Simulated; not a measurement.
# MoSeS monolayer, Janus: phonon inputs changed

Which inputs matter for the phonons of MoSeS monolayer, Janus, and which break the run?

Method: DFT PBEsol, scalar-relativistic, plane waves, PAW.

**1. The structure**

The cell holds 3 atoms: 1 Mo, 1 S and 1 Se. Cell: a = 3.203 Å, b = 3.203 Å, c = 30.400 Å, α = 90.0°, β = 90.0°, γ = 120.0°. Vacuum lies along c.

**2. Linear response at the zone centre**

The cell comes from relaxations at this level that are not shown. The zone centre comes first: it holds the modes that light can see, as far as symmetry allows. The response to a homogeneous field gives the Born charges and the dielectric tensor, and its change with displacement the Raman tensors.

Contents of input.yaml:

```yaml
crystal:
  lattice:
    - [3.2031138274, 0.0, 0.0]
    - [-1.6015569137, 2.7739779458, 0.0]
    - [0.0, 0.0, 30.4]
  atoms:
    - { symbol: Mo, position: [0.3333333333, 0.6666666667, 0.3297471743] }
    - { symbol: S, position: [0.6666666667, 0.3333333333, 0.3798935464] }
    - { symbol: Se, position: [0.6666666667, 0.3333333333, 0.2739119109] }
  periodic: [true, true, false]
kpoints:
  mp_grid: { grid: [12, 12, 1] }
hamiltonian:
  xc: pbesol
scf:
  occupations: { method: fixed }
output:
  eigenvalues: true
phonons:
  method: dfpt
  dielectric: true
  raman: true
```

The run is started by

```sh
$ dft run input.yaml --threads 8 --pin off --max-ram 14336MiB --backend cpu --events-out ev --progress --plain --runs-dir out
```

Numbers of over 12 decimals in the logs are rounded to 6 here.

The log of the run:

```text
Warning: phonons.dielectric: true without phonons.rigid_motions: the static dielectric tensor ε⁰ will be withheld (ε∞, Z* and the rows of modes are given); for a crystal or a slab, whose only rigid motions are the translations, set phonons.rigid_motions: translations
Engine: dft, aarch64-unknown-linux-gnu
Pseudopotentials: kind: paw
Pseudopotential: Mo, paw, valence charge 14, recommended cutoff 420 eV (normal), Mo.paw
Pseudopotential: S, paw, valence charge 6, recommended cutoff 420 eV (normal), S.paw
Pseudopotential: Se, paw, valence charge 16, recommended cutoff 420 eV (normal), Se.paw
Functional definition: PBEsol
  exchange = pbesol_x
  correlation = pbesol_c
Crystal: 3 atoms, lattice volume = 270.115 Å³
Basis set: ecut = 420 eV, 5333 PW (Γ), exchange–correlation on 48×48×432 points (8 copies of the dense FFT grid, shifted against one another)
Bands: 22, of which v1, the nominal top of the filled ones, is band 18 counted from 1 (17 counted from 0)
Symmetry: 6 space group operations
k-points: 43 of 144 (irreducible under 2 space group operations, time reversal used)
Non-local potential: Mo, projectors of the file, l = 0: 3, l = 1: 2, l = 2: 2, l = 3: 1
Non-local potential: S, projectors of the file, l = 0: 2, l = 1: 2, l = 2: 2
Non-local potential: Se, projectors of the file, l = 0: 2, l = 1: 2, l = 2: 3, l = 3: 1
PAW form: soft (Blöchl's): semilocal exchange-correlation on the pseudo side does not see the compensation charge
PAW frozen core: Mo, regenerated for the run's functional, and the local potential with it (the file was generated under x = pbe(κ = 0.804, μ = 0.219515), c = pbe(β = 0.066725))
PAW frozen core: S, regenerated for the run's functional, and the local potential with it (the file was generated under x = pbe(κ = 0.804, μ = 0.219515), c = pbe(β = 0.066725))
PAW frozen core: Se, regenerated for the run's functional, and the local potential with it (the file was generated under x = pbe(κ = 0.804, μ = 0.219515), c = pbe(β = 0.066725))
PAW one-centre angular grid: Mo, 590 points (default); XC on 64 Gauss nodes
PAW one-centre angular grid: S, 110 points (default); XC on 64 Gauss nodes
PAW one-centre angular grid: Se, 590 points (default); XC on 64 Gauss nodes
Initial density: superposition of atomic densities (neutral atoms: chi_scale 0, normalization atom), corrected by the library's trained network
Initial wavefunctions: pseudopotential atomic-orbital guess
Functional: x = pbesol(κ = 0.804, μ = 0.123457), c = pbesol(β = 0.046)
SCF iter   1: F=—  HF=-11209.056957 eV  |F-HF|=—  |Δ(HF+E_count)|=         —  Δρ=3.72e-3  dr2=2.39e-1  ethr=1.77e-3  ⟨swp⟩=7.7  Hψ=5455  notcnv=0  defer=78
preconditioner: auto → Resta (q_TF=auto, 1.950 Å⁻¹)  ε∞=2.4  [insulator: Δε(μ)=1.696 eV  Ē_g=8.010 eV  n_scr=18 (ndim 8)  ℏωp=9.6 eV  f_vac=0.768  ε∞_Penn≈2.4  vacuum switching on, ρ_ref=4.7e-3 e/Å³]
SCF iter   2: F=—  HF=-11209.094206 eV  |F-HF|=—  |Δ(HF+E_count)|=   3.72e-2  Δρ=4.45e-3  dr2=6.23e-1  ethr=6.64e-4  ⟨swp⟩=4.2  Hψ=1931  notcnv=0  defer=86  recentre
SCF iter   3: F=—  HF=-11209.040798 eV  |F-HF|=—  |Δ(HF+E_count)|=   5.34e-2  Δρ=1.71e-3  dr2=8.78e-3  ethr=6.64e-4  ⟨swp⟩=3.7  Hψ=1404  notcnv=0  defer=84
SCF iter   4: F=—  HF=-11209.043749 eV  |F-HF|=—  |Δ(HF+E_count)|=   2.95e-3  Δρ=8.64e-4  dr2=4.21e-3  ethr=2.44e-5  ⟨swp⟩=3.7  Hψ=2275  notcnv=0  defer=86
SCF iter   5: F=—  HF=-11209.043512 eV  |F-HF|=—  |Δ(HF+E_count)|=   2.37e-4  Δρ=2.49e-4  dr2=3.77e-4  ethr=1.17e-5  ⟨swp⟩=3.0  Hψ=1457  notcnv=0  defer=86
SCF iter   6: F=—  HF=-11209.043495 eV  |F-HF|=—  |Δ(HF+E_count)|=   1.74e-5  Δρ=1.14e-4  dr2=1.23e-4  ethr=1.05e-6  ⟨swp⟩=3.4  Hψ=2178  notcnv=0  defer=86
SCF iter   7: F=—  HF=-11209.043502 eV  |F-HF|=—  |Δ(HF+E_count)|=   6.84e-6  Δρ=4.15e-5  dr2=2.24e-5  ethr=3.42e-7  ⟨swp⟩=1.7  Hψ=1154  notcnv=0  defer=86
SCF iter   8: F=—  HF=-11209.043502 eV  |F-HF|=—  |Δ(HF+E_count)|=   1.16e-7  Δρ=7.44e-6  dr2=2.51e-7  ethr=6.23e-8  ⟨swp⟩=3.0  Hψ=1546  notcnv=0  defer=79
SCF iter   9: F=—  HF=-11209.043493 eV  |F-HF|=—  |Δ(HF+E_count)|=   8.90e-6  Δρ=1.79e-6  dr2=1.02e-8  ethr=6.97e-10  ⟨swp⟩=3.6  Hψ=2120  notcnv=0  defer=75
SCF iter  10: F=—  HF=-11209.043493 eV  |F-HF|=—  |Δ(HF+E_count)|=   2.22e-8  Δρ=1.43e-6  dr2=5.25e-9  ethr=2.83e-11  ⟨swp⟩=4.0  Hψ=2475  notcnv=0  defer=74
[...]
SCF iter  12: F=—  HF=-11209.043493 eV  |F-HF|=—  |Δ(HF+E_count)|=  1.56e-10  Δρ=1.78e-7  dr2=2.49e-10  ethr=3.50e-12  ⟨swp⟩=4.0  Hψ=2207  notcnv=0  defer=73
SCF iter  13: F=-11209.043493 eV  HF=-11209.043493 eV  |F-HF|=4.91e-11  |Δ(HF+E_count)|=  1.13e-10  Δρ=6.94e-8  dr2=3.37e-11  ethr=1.00e-12  ⟨swp⟩=18.4  Hψ=8903  notcnv=0
SCF 1 converged in 13 iterations: F = -11209.043493 eV  dr2 = 3.37e-11
  greatest PAW one-centre occupation: 1.000 electrons in one spin orbital (limit 2), on the Se atom at site 2 (counted from 0), in its partial waves of l = 2
DFPT response loops at Γ: preconditioner auto → none (the input reference at scf.mixing.eps_inf says where Resta's filter doesn't serve); β = 0.50; Broyden in place of MSR1
── the response to a field inside a basis, on 18×18×2 k-points: an SCF that follows is theirs, and a resumed run solves both again ──
Bands: 19, of which v1, the nominal top of the filled ones, is band 18 counted from 1 (17 counted from 0)
k-points: 171
Initial density: handed on by an earlier stage of this run
Initial wavefunctions: pseudopotential atomic-orbital guess (no wavefunctions were taken with the density)
Eigensolver: Dense (171 Hₖ)
SCF iter   1: F=—  HF=-11209.034075 eV  |F-HF|=—  |Δ(HF+E_count)|=         —  Δρ=8.73e-5  dr2=4.29e-6  ethr=1.00e-1
preconditioner: auto → Resta (q_TF=auto, 1.950 Å⁻¹)  ε∞=2.8  [insulator: Δε(μ)=1.730 eV  Ē_g=7.087 eV  n_scr=18 (ndim 8)  ℏωp=9.6 eV  f_vac=0.769  ε∞_Penn≈2.8  vacuum switching on, ρ_ref=3.6e-3 e/Å³]
SCF iter   2: F=—  HF=-11209.034077 eV  |F-HF|=—  |Δ(HF+E_count)|=   2.43e-6  Δρ=4.55e-5  dr2=1.24e-6  ethr=1.19e-8
SCF iter   3: F=—  HF=-11209.034078 eV  |F-HF|=—  |Δ(HF+E_count)|=   1.10e-6  Δρ=7.83e-6  dr2=5.60e-7  ethr=3.43e-9
SCF iter   4: F=—  HF=-11209.034078 eV  |F-HF|=—  |Δ(HF+E_count)|=   4.85e-8  Δρ=3.47e-6  dr2=1.39e-7  ethr=1.56e-9
SCF iter   5: F=—  HF=-11209.034078 eV  |F-HF|=—  |Δ(HF+E_count)|=   7.26e-9  Δρ=1.35e-6  dr2=8.46e-9  ethr=3.87e-10
SCF iter   6: F=—  HF=-11209.034078 eV  |F-HF|=—  |Δ(HF+E_count)|=  7.84e-10  Δρ=6.18e-7  dr2=3.15e-9  ethr=2.35e-11
SCF iter   7: F=—  HF=-11209.034078 eV  |F-HF|=—  |Δ(HF+E_count)|=  4.09e-10  Δρ=1.78e-7  dr2=2.03e-10  ethr=8.76e-12
SCF iter   8: F=-11209.034078 eV  HF=-11209.034078 eV  |F-HF|=6.00e-11  |Δ(HF+E_count)|=  1.40e-10  Δρ=3.69e-8  dr2=9.55e-12  ethr=1.00e-12
SCF 1 converged in 8 iterations: F = -11209.034078 eV  dr2 = 9.55e-12
DFPT response loops at Γ: mixed as the last ones told, above
DFPT response loops at Γ: mixed as the last ones told, above
SCF converged after 13 iterations
Free energy (F): -11209.043493 eV
Harris-Foulkes:  -11209.043493 eV  (|F-HF|=4.91e-11)
Internal energy: -11209.043493 eV  (E = F + TS)
E sigma→0 (E₀):  -11209.043493 eV
Fermi energy:    -5.682146 eV
--- Per-component energies (eV) ---
  E_band       = -1098.558278
  E_kinetic    = 668.450004
  E_local      = -84177.346545  (includes V_loc(G=0)·N_el)
  E_nonlocal   = -419.343679
  E_hartree    = 41588.626217
  E_xc         = -382.933164
  E_vxc        = -415.311304  (∫ρ·V_xc dr)
  E_paw        = -5595.793233  (= ΣΔE_a)
  E_vpaw       = 67.742208  (= ΣTr[D̂ρ^β])
  E_aug_tail   = -0.000565  (compensation charges beyond the density's cutoff)
  E_ewald      = 37108.017773
  E_core_change = 1.279699  (= ΣΔE_core)
  E_smearing   = -0.000000  (= −TS)
  E_closure    = 0.000000  (closes the sum)
  Σ components = -11209.043493   (vs F -11209.043493, Δ=0.00e0)
--- Band table (eV; the first three rows and the last of 43) ---
  k-point 0: bands = [... 14 lower, -7.6711, -6.8369, -6.8369, -5.7532, -2.7257, -2.7257, -2.3628, -2.3628]
  k-point 1: bands = [... 14 lower, -7.8789, -6.9792, -6.7582, -5.7779, -2.9216, -2.7841, -2.6289, -2.4364]
  k-point 2: bands = [... 14 lower, -7.9097, -7.2190, -6.8088, -5.9641, -3.4824, -3.0085, -2.8856, -2.1374]
  k-point 42: bands = [... 14 lower, -8.9254, -8.5901, -7.3182, -6.1172, -3.6223, -2.9378, -2.6460, -1.1522]
--- Phonons (Γ-DFPT): 6 representative perturbations + reference, on 43 of 144 k-points (Σ response iterations 30) ---
  k mesh reduced under 2 symmetry operations, with k and −k counted as one. Each operation leaves every solved perturbation unchanged. A smaller set is not considered because the run solves the response to a homogeneous field
  ASR residual: 1.952e-4 → 0.000e0 eV/Å²; symmetrization residual: 1.102e-5 eV/Å²
  ASR residual per site (eV/Å²): 1.95e-4 5.30e-5 4.33e-5
  Γ frequencies (cm⁻¹): 0.00 0.00 0.00 206.99 206.99 291.04 354.72 354.72 442.06
  ε∞ (high-frequency dielectric tensor):
        4.045685     0.000000     0.000000
        0.000000     4.045685     0.000000
        0.000000     0.000000     1.175629
  α∞ (the layer's polarisability for a field applied outside it; Å, Gaussian; ε∞ is over the cell's 30.400 Å):
        7.367984     0.000000     0.000000
        0.000000     7.367984     0.000000
        0.000000     0.000000     0.424874
  ε⁰ (static dielectric tensor): not given — the deck does not say what the cell's rigid motions are, and on a molecule in a box or a wire the rigid rotations would enter the sum over the modes at Γ. For a crystal or a slab, whose only rigid motions are the translations, set phonons.rigid_motions: translations.
  Born effective charges Z* (e; rows j = field, columns β = displacement):
    site 0:
        -1.52417   -0.00000    0.00000
         0.00000   -1.52417    0.00000
         0.00000    0.00000   -0.08890
    site 1:
         0.50173   -0.00000    0.00000
         0.00000    0.50173    0.00000
        -0.00000   -0.00000    0.03900
    site 2:
         1.02244    0.00000    0.00000
         0.00000    1.02244   -0.00000
        -0.00000    0.00000    0.04991
  Z* charge neutrality: 1.288e-3 e pre-enforcement
  solved inside a basis spanned on kpoints, on 18×18×2 k-points transformed towards the longest dipole: ε∞ is read to err by 1.6e-2, Z* by 1.7e-2 e (field_mesh: kpoints solves on kpoints); Z* is corrected for what the basis lacks
  Raman tensors (in the event stream and the table raman_tensors.tsv): an entry may err by 1.3e-1 Å², one of the second-order susceptibility by 3.5e-2 pm/V (basis, points and sum rule); their sum over the sites missed zero by 2.212e-4 Å² ahead of its enforcement
  optical modes at Γ without the LO–TO term, one row a degenerate level:
      ω (cm⁻¹)  modes    IR ((D/Å)²/amu)  static Raman (Å⁴/amu)  depolarisation
        206.99      2             0.4719                 2.4995           0.750
        291.04      1             0.0007               244.8872           0.113
        354.72      2             1.6184               212.4487           0.750
        442.06      1             0.0031                36.8467           0.145
```

The job ended after 6.7 min (8 threads of Arm Neoverse V1, shared host; peak memory 3.8 GiB; 50 min of CPU time).

In the SCF lines HF is the Harris–Foulkes energy and dr2 the Hartree energy of the density residual, in eV; the loop may stop once dr2 is under the threshold and the program's other checks hold. Hψ counts applications of the Hamiltonian.

This step gave:

```yaml
gap_on_the_k_mesh: 1.701 eV
sum_rule_residual_before_enforcement: 1.95e-4 eV/Å²
miss_of_the_charge_sum_rule: 0.001288 e
estimated_error_of_the_dielectric_tensor: 0.01558
estimated_error_of_the_born_charges: 0.01720 e
point_group: 3m
area_per_atom: 2.962 Å²
highest_optical_mode_at_the_zone_centre_no_lo_to_term: 442.1 cm⁻¹
lowest_optical_zone_centre_mode: 207.0 cm⁻¹
largest_born_charge_third_of_the_trace: -1.046 e
```

Without the LO-TO term. Patterns of degenerate modes are one choice out of their space. Modes at Γ, with each element's share of the kinetic energy:

| mode | frequency (cm⁻¹) | symmetry | Mo % | S % | Se % |
| --- | --- | --- | --- | --- | --- |
| 1 | 0.0 | acoustic | 46 | 15 | 38 |
| 2 | 0.0 | acoustic | 46 | 15 | 38 |
| 3 | 0.0 | acoustic | 46 | 15 | 38 |
| 4 | 207.0 | E | 15 | 27 | 58 |
| 5 | 207.0 | E | 15 | 27 | 58 |
| 6 | 291.0 | A1 | 20 | 20 | 60 |
| 7 | 354.7 | E | 39 | 57 | 4 |
| 8 | 354.7 | E | 39 | 57 | 4 |
| 9 | 442.1 | A1 | 34 | 65 | 2 |

Displacements in mode 4 (207.0 cm⁻¹), the largest set to 1:
```
Mo1  0.00 -0.43  0.00
S2   0.00 -1.00  0.00
Se3  0.00  0.92  0.00
```

Displacements in mode 9 (442.1 cm⁻¹), the largest set to 1:
```
Mo1  0.00  0.00 -0.42
S2   0.00  0.00  1.00
Se3  0.00  0.00  0.10
```

Before it was imposed, the acoustic sum rule was missed by 2.0e-4 eV/Å² and the charge sum rule by 0.0013 e. Small misses are needed for a sound result but don't prove that mesh and cutoff are converged. The lowest optical mode is real, 207 cm⁻¹.

**3. The dispersion**

Stability and thermal properties need the whole zone. Linear response on a 6×6×1 q mesh gives force constants as far as a supercell of that size would, and the tensors from the zone-centre run are typed in so that the long-range dipole term is interpolated apart.

input.yaml, the sections that differ from step 2:

```yaml
phonons:
  method: dfpt
  qmesh: [6, 6, 1]
  temperatures: { t_max: 1000, t_step: 50 }
  qpath:
    path:
      - [0.0, 0.0, 0.0]
      - [0.5, 0.0, 0.0]
      - [0.33333333, 0.33333333, 0.0]
      - [0.0, 0.0, 0.0]
    npoints: 10
  isolated: true
  non_analytic_term:
    high_frequency_dielectric_tensor: [[4.0457, 0.0, 0.0], [0.0, 4.0457, 0.0], [0.0, 0.0, 1.1756]]
    born_effective_charges:
      - { species: Mo, tensor: [[-1.5242, 0.0, 0.0], [0.0, -1.5242, 0.0], [0.0, 0.0, -0.0889]] }
      - { species: S, tensor: [[0.5017, 0.0, 0.0], [0.0, 0.5017, 0.0], [0.0, 0.0, 0.039]] }
      - { species: Se, tensor: [[1.0224, 0.0, 0.0], [0.0, 1.0224, 0.0], [0.0, 0.0, 0.0499]] }
    source: "zone-centre run at this cell"
# crystal, kpoints, hamiltonian, scf, output: as in step 2
```

The log of the run:

```text
Warning: phonons: the dynamical matrix that this run interpolates holds no multipole term above the dipole-dipole one, and a site of this crystal is no centre of inversion, so its interpolated transverse optical and acoustic branches and sound speeds can stay off near Gamma, and the density of states and the thermodynamics with them. What a run solves at a wave vector of phonons.qpoints, Gamma apart, where the deck admits one, is free of this, and under fd what a larger phonons.supercell samples
[...]
Crystal: 3 atoms, lattice volume = 270.115 Å³
Basis set: ecut = 420 eV, 5333 PW (Γ), exchange–correlation on 48×48×432 points (8 copies of the dense FFT grid, shifted against one another)
Bands: 22, of which v1, the nominal top of the filled ones, is band 18 counted from 1 (17 counted from 0)
Symmetry: 6 space group operations
k-points: 19 of 144 (time reversal used)
[...]
SCF iter   1: F=—  HF=-11209.056956 eV  |F-HF|=—  |Δ(HF+E_count)|=         —  Δρ=3.72e-3  dr2=2.39e-1  ethr=1.77e-3  ⟨swp⟩=7.6  Hψ=2386  notcnv=0  defer=36
[...]
SCF iter  14: F=-11209.043493 eV  HF=-11209.043493 eV  |F-HF|=4.91e-11  |Δ(HF+E_count)|=  7.28e-11  Δρ=3.10e-8  dr2=8.67e-12  ethr=1.00e-12  ⟨swp⟩=17.9  Hψ=3701  notcnv=0
SCF 1 converged in 14 iterations: F = -11209.043493 eV  dr2 = 8.67e-12
[...]
NSCF: frozen V_eff on 19 k-points
[...]
DFPT response loops at q = (0, 0, 0) (fractional): preconditioner auto → none (the input reference at scf.mixing.eps_inf says where Resta's filter doesn't serve); β = 0.50; Broyden in place of MSR1
[...]
SCF converged after 14 iterations
Free energy (F): -11209.043493 eV
[...]
Internal energy: -11209.043493 eV  (E = F + TS)
E sigma→0 (E₀):  -11209.043493 eV
Fermi energy:    -5.682143 eV
[...]
--- Band table (eV; the first three rows and the last of 19) ---
  k-point 0: bands = [... 14 lower, -7.6711, -6.8369, -6.8369, -5.7532, -2.7257, -2.7257, -2.3628, -2.3628]
  k-point 1: bands = [... 14 lower, -7.8789, -6.9792, -6.7582, -5.7779, -2.9216, -2.7841, -2.6289, -2.4364]
  k-point 2: bands = [... 14 lower, -7.9097, -7.2190, -6.8088, -5.9641, -3.4824, -3.0085, -2.8856, -2.1374]
  k-point 18: bands = [... 14 lower, -9.1591, -8.6497, -7.8152, -5.6821, -3.9810, -2.8377, -2.1957, -0.8109]
--- Phonons (Γ-DFPT): 6 representative perturbations + reference (Σ response iterations 27) ---
  ASR residual: 9.999e-5 → 0.000e0 eV/Å²; symmetrization residual: 7.311e-6 eV/Å²
  ASR residual per site (eV/Å²): 1.00e-4 6.48e-5 1.71e-5
  Γ frequencies (cm⁻¹): 0.00 0.00 0.00 206.99 206.99 291.04 354.72 354.72 442.06
--- Phonons (arbitrary-q DFPT): 7 irreducible q on the 6×6×1 mesh ---
  q = [0.0000, 0.0000, 0.0000] (star 1, of the zone-centre solve; hermiticity 5.02e-7, symmetrization 1.32e-13): -0.00 0.00 0.00 206.99 206.99 291.04 354.72 354.72 442.06
  q = [0.0000, 0.1667, 0.0000] (star 6, 9 solved perturbations on 78 of 144 k-point pairs; hermiticity 5.16e-7, symmetrization 3.51e-10): 39.72 68.11 108.01 213.82 228.44 282.36 353.12 359.06 423.32
[...]
q = [0.1667, 0.1667, 0.0000] (star 6, 6 solved perturbations in 666 linear systems a pass and spin channel, the states on 144 of 144 k-point pairs; hermiticity 3.41e-7, symmetrization 3.71e-10): 89.25 116.54 152.30 227.66 244.05 273.19 350.16 359.48 397.29
[...]
sum rule: each row above includes the acoustic sum rule's correction from the zone centre's row sums; it moved no ω² by more than (0.74 cm⁻¹)²
  mesh force constants: q→R imaginary residual 8.04e-19; ASR residual 9.999e-5 → 0.000e0 eV/Å²; symmetrization residual 1.066e-14 eV/Å²
  interpolated dispersion: 31 rows × 9 modes
  density of states and harmonic sums: on the 24×24×1 q-mesh, interpolated from the force constants of a 6×6×1 supercell (with the dipole–dipole term of supplied tensors)
  largest difference from the sums on the solved wave vectors: F 2.70e-2 eV, S 3.38e-5 and C_V 6.73e-6 eV/K
  zero-point energy: 0.137929 eV/cell   skipped modes (ω ≤ 0): 3   left out of the sums: 5.79e-4 of the cell's modes: C_V's classical limit lies that fraction below 3 k_B per atom; for a crystal, a wire or a layer, F and S can be off by more, and a phonons.interpolated_qmesh denser along its periods is the remedy for the sampling
```

Run time: 7.1 min. Hardware: 8 threads; peak memory 2.3 GiB; 54 min of CPU time.

This step gave:

```
sum-rule residual before enforcement                       : 1.00e-4 eV/Å²
lowest frequency on the path                               : 0 cm⁻¹
highest frequency on the path or at a solved wavevector    : 442.1 cm⁻¹
mean frequency                                             : 247.3 cm⁻¹
lowest mode on the q mesh (acoustic modes at Γ apart)      : 39.72 cm⁻¹
zero-point energy per atom                                 : 45.98 meV
heat capacity at 300 K                                     : 21.88 J/(mol atoms K)
vibrational entropy at 300 K                               : 25.35 J/(mol atoms K)
edges of the widest gap between branches, on path and mesh : 291, 342.1 cm⁻¹
```

Frequencies (cm⁻¹) solved at each irreducible wavevector; negative means imaginary. Frequencies by wavevector, by row:

| q in reciprocal lattice units | star | mode 1 | mode 2 | mode 3 | mode 4 | mode 5 | mode 6 | mode 7 | mode 8 | mode 9 |
| --- | --- | --- | --- | --- | --- | --- | --- | --- | --- | --- |
| 0 0 0 | 1 | 0 | 0 | 0 | 207 | 207 | 291 | 354.7 | 354.7 | 442.1 |
| 0 0.1667 0 | 6 | 39.7 | 68.1 | 108 | 213.8 | 228.4 | 282.4 | 353.1 | 359.1 | 423.3 |
| 0 0.3333 0 | 6 | 109.6 | 111.8 | 172 | 226.3 | 246.5 | 277 | 346.2 | 358.1 | 391.7 |
| 0 -0.5 0 | 3 | 124.6 | 146.8 | 183.2 | 232.3 | 246.4 | 281.2 | 342.1 | 354.1 | 381.6 |
| 0.1667 0.1667 0 | 6 | 89.2 | 116.5 | 152.3 | 227.7 | 244.1 | 273.2 | 350.2 | 359.5 | 397.3 |
| 0.1667 0.3333 0 | 12 | 135.4 | 146.5 | 171.6 | 237.8 | 251.5 | 273.2 | 349.1 | 355.4 | 374.5 |
| 0.3333 0.3333 0 | 2 | 148.7 | 150 | 178 | 238.7 | 256.4 | 273.5 | 354.2 | 357 | 358.6 |

Symmetry leaves 7 wavevectors to solve. The lowest mode among them, the acoustic zeros apart, lies at q = (0, 0.167, 0) and is real, 39.7 cm⁻¹.

(Part 1 of 2 ends here.)

[Logs are printed without paths, hosts, clocks, repeated set-up lines and the standing remarks that a program may print on its own settings, such as how far it seeks lower states.]

[Hosts, paths, dates, database ids (printed as entryN), source tags and the programs' standing remarks are cut or masked in the printed files.]
